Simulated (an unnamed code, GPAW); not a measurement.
# 1T-MgBr2 under alpha-Ga2Se3 ferroelectric layer, AB: dipole along the normal against field, fitted and tested on a withheld row

System: 1T-MgBr2 under alpha-Ga2Se3 ferroelectric layer, AB, 2 Br, 1 Mg, 3 Se and 2 Ga in the cell. Cell as run: a = 3.797, b = 3.797, c = 27.215 Å, angles 90.0, 90.0, 120.0°, 8 atoms.

Method: unnamed-code plane waves; layer without images along its normal, relaxation of atoms and in-plane cell, with D3(BJ) dispersion; induced dipole against applied field (GPAW 26.7.0 and the unnamed code). Settings shared by all rows: cutoff 400 eV. The levels nearest the Fermi level on the mesh lie 1.06 eV apart, so the slab is gapped there: the smearing puts the Fermi level inside the gap, and from either face the ionisation energy is the work function plus 0.58 eV. Both are Kohn-Sham levels on the mesh, and semilocal gaps are too small, so the affinity tends to come out too large and the ionisation energy too small. The layer's cell and atoms come from the relaxation; spin-orbit coupling and temperature are left out.

The table, with one value held back:

| field (V/Å) | dipole along the normal (e·Å) |
| --- | --- |
| -0.2 | -0.2568 |
| -0.1 | -0.1696 |
| -0.05 | -0.1259 |
| 0 | -0.0824 |
| 0.05 | -0.0387 |
| 0.1 | ? |
| 0.2 | 0.0923 |
| 0.3 | 0.1796 |

Choose a law, fit it, and give the withheld dipole along the normal (field = 0.1 V/Å).

**Law.** In a weak field the induced dipole is proportional to the field, so the points should lie on a straight line whose intercept is the permanent dipole. In symbols, p = c0 + c1 F, with dipole along the normal in e·Å.

**Fit.** Least squares on 7 rows: the means are 0.0285714 for F and -0.0573571 for the value; the sums about the means are Sxx = 0.179286 and Sxy = 0.156491. So c1 = Sxy/Sxx = 0.872861 and c0 = -0.0573571 − c1 × 0.0285714 = -0.082296.

| field (V/Å) | computed | fit | computed − fit |
| --- | --- | --- | --- |
| -0.2 | -0.2568 | -0.25687 | 0.00007 |
| -0.1 | -0.1696 | -0.16958 | -0.00002 |
| -0.05 | -0.1259 | -0.12594 | 0.00004 |
| 0 | -0.0824 | -0.08230 | -0.00010 |
| 0.05 | -0.0387 | -0.03865 | -0.00005 |
| 0.2 | 0.0923 | 0.09228 | 0.00002 |
| 0.3 | 0.1796 | 0.17956 | 0.00004 |

The slope, 0.873 e Å²/V, is the response of the cell; times 14.40 eV Å it is a polarisability volume α of 12.6 Å³. Over the cell's area of 12.49 Å², 4πα/A = 12.7 Å, which in a slab model is d (1 − 1/ε).

**Prediction.** At field = 0.1 V/Å the law predicts 0.00499 e·Å. The computed value is 0.0050 e·Å, within one unit of its last digit of the prediction. The row lies between fitted rows, so this is an interpolation. The miss is of the size of the rounding of the printed values.

Wall times in the study that this comes from, which may hold more runs than are used here (GPAW, whole script, PBE, MgGa2Se3Br2, 8 atoms, k-mesh 9×9, cutoff 400 eV): 8 runs, 73 s to 4.5 min each, on 1 thread of Intel Xeon Platinum 8488C (Sapphire Rapids), shared host.

[Hosts, paths, dates, database ids (printed as entryN), source tags and the programs' standing remarks are cut or masked in the printed files.]
